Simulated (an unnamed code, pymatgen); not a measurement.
# TiRuSe₂S₂: diffraction from a script

Wanted: positions, intensities and indices of the lines of TiRuSe2S2. A made-up structure: cell and coordinates come from a PBEsol relaxation of a made-up starting structure.

Library: pymatgen 2026.9.24; kinematic powder X-ray diffraction, neutral independent atoms without anomalous dispersion, Lorentz-polarisation factor of an unpolarised beam without monochromator. For the neutron runs: kinematic powder neutron diffraction, constant wavelength, bound coherent scattering lengths of natural elements, Lorentz factor 1/(sin² θ cos θ), nuclear scattering alone.

## Run 1: X-rays of λ = 0.4959 Å

Contents of run.py:

```python
from pymatgen.analysis.diffraction.xrd import XRDCalculator
from pymatgen.core import Lattice, Structure

s = Structure.from_spacegroup(
    "P2/m", Lattice.from_parameters(5.55809, 3.39468, 5.87041, 90, 92.47183, 90),
    ["Ru", "Se", "Ti", "S"],
    [[0.5, 0.5, 0],
     [0.33308, 0, 0.72817],
     [0, 0, 0],
     [0.8279, 0.5, 0.75308]], tol=1e-3)
print(s.composition.formula, "|", len(s), "sites | density %.3f g/cm^3" % s.density)
calc = XRDCalculator(wavelength=0.4959, debye_waller_factors={"Ru": 1.02, "Se": 1.16, "Ti": 1.48, "S": 1.42})
pat = calc.get_pattern(s, two_theta_range=(0, 14))
print("two_theta,d_spacing,intensity,reflections")
for tt, d, i, hkls in zip(pat.x, pat.d_hkls, pat.y, pat.hkls):
    if i < 1:
        continue
    print(f"{tt:.3f},{d:.4f},{i:.2f}," + " ".join("(" + " ".join(map(str, h["hkl"])) + ")x%d" % h["multiplicity"] for h in hkls))
```

```console
$ python run.py
```

```text
Ti1 Ru1 Se2 S2 | 6 sites | density 5.567 g/cm^3
two_theta,d_spacing,intensity,reflections
4.846,5.8649,54.27,(0 0 1)x2
5.118,5.5529,27.10,(1 0 0)x2
6.897,4.1220,18.98,(1 0 -1)x2
7.201,3.9482,1.20,(1 0 1)x2
8.377,3.3947,1.03,(0 1 0)x2
9.682,2.9380,7.16,(0 1 1)x4
9.701,2.9325,2.70,(0 0 2)x2
9.822,2.8963,1.78,(1 1 0)x4
11.055,2.5740,100.00,(1 1 1)x4
11.149,2.5524,47.75,(2 0 -1)x2
12.830,2.2191,11.29,(0 1 2)x4
13.250,2.1492,4.99,(2 1 0)x4
13.665,2.0842,36.26,(1 1 -2)x4
13.819,2.0610,10.61,(2 0 -2)x2
13.977,2.0379,19.40,(1 1 2)x4
```

It took 1.7 s on 4 threads of Arm Neoverse V1, on a shared host, peak memory 0.16 GiB.

15 lines are printed; the strongest is 111 at 11.05° (d = 2.574 Å).

## Run 2: neutrons of λ = 1.225 Å

Contents of run.py:

```python
from pymatgen.analysis.diffraction.neutron import NDCalculator
from pymatgen.core import Lattice, Structure

s = Structure.from_spacegroup(
    "P2/m", Lattice.from_parameters(5.55809, 3.39468, 5.87041, 90, 92.47183, 90),
    ["Ru", "Se", "Ti", "S"],
    [[0.5, 0.5, 0],
     [0.33308, 0, 0.72817],
     [0, 0, 0],
     [0.8279, 0.5, 0.75308]], tol=1e-3)
print(s.composition.formula, "|", len(s), "sites | density %.3f g/cm^3" % s.density)
calc = NDCalculator(wavelength=1.225, debye_waller_factors={"Ru": 1.45, "Se": 1.49, "Ti": 1.82, "S": 1.78})
pat = calc.get_pattern(s, two_theta_range=(0, 45))
print("2theta      d       I   hkl x multiplicity")
for tt, d, i, hkls in zip(pat.x, pat.d_hkls, pat.y, pat.hkls):
    if i >= 0.1:
        print("%7.3f %7.4f %7.2f  " % (tt, d, i) + " ".join("(" + " ".join(map(str, h["hkl"])) + ")x%d" % h["multiplicity"] for h in hkls))
```

```console
$ python run.py
```

```text
Ti1 Ru1 Se2 S2 | 6 sites | density 5.567 g/cm^3
2theta      d       I   hkl x multiplicity
 11.989  5.8649    1.06  (0 0 1)x2
 12.665  5.5529  100.00  (1 0 0)x2
 17.091  4.1220   71.04  (1 0 -1)x2
 24.066  2.9380   34.99  (0 1 1)x4
 24.112  2.9325   32.37  (0 0 2)x2
 24.418  2.8963   10.17  (1 1 0)x4
 25.489  2.7765    5.41  (2 0 0)x2
 26.825  2.6405    0.19  (1 0 -2)x2
 27.035  2.6204   33.02  (1 1 -1)x4
 27.531  2.5740   88.53  (1 1 1)x4
 27.770  2.5524   42.22  (2 0 -1)x2
 27.817  2.5481    6.97  (1 0 2)x2
 28.732  2.4686   13.79  (2 0 1)x2
 32.044  2.2191   47.74  (0 1 2)x4
 33.117  2.1492   25.63  (2 1 0)x4
 34.180  2.0842   31.28  (1 1 -2)x4
 34.577  2.0610    5.97  (2 0 -2)x2
 34.982  2.0379   10.50  (1 1 2)x4
 35.731  1.9965   30.92  (2 1 1)x4
 36.151  1.9741   14.73  (2 0 2)x2
 36.517  1.9550    4.18  (0 0 3)x2
 38.250  1.8695    1.43  (1 0 -3)x2
 39.341  1.8196   17.29  (1 0 3)x2
 40.080  1.7874    6.24  (3 0 -1)x2
 40.689  1.7617    6.53  (2 1 -2)x4
 41.129  1.7437    5.04  (3 0 1)x2
 42.067  1.7065    0.22  (2 1 2)x4
 42.306  1.6973   20.20  (0 2 0)x2
 42.390  1.6941    0.87  (0 1 3)x4
 43.929  1.6376   19.43  (1 1 -3)x4
 44.088  1.6320    7.91  (2 0 -3)x2
 44.131  1.6304    0.16  (0 2 1)x4
 44.284  1.6251   36.34  (3 1 0)x4
 44.338  1.6232   14.15  (1 2 0)x4
 44.905  1.6038   15.75  (1 1 3)x4
```

It took 1.6 s on 4 threads of Arm Neoverse V1, on a shared host, peak memory 0.16 GiB.

35 lines are printed; the strongest is 100 at 12.66° (d = 5.553 Å).

**Reading.** The cell of run 1 is monoclinic, P2/m. In the true structure no condition holds for general hkl: the lattice is primitive. The space group sets no further condition on zones or rows. Absences alone leave P2, Pm and P2/m; intensities must choose among them.

[Logs are printed without paths, hosts, clocks, repeated set-up lines and the standing remarks that a program may print on its own settings, such as how far it seeks lower states.]

[A formula made up here can match a known compound.]
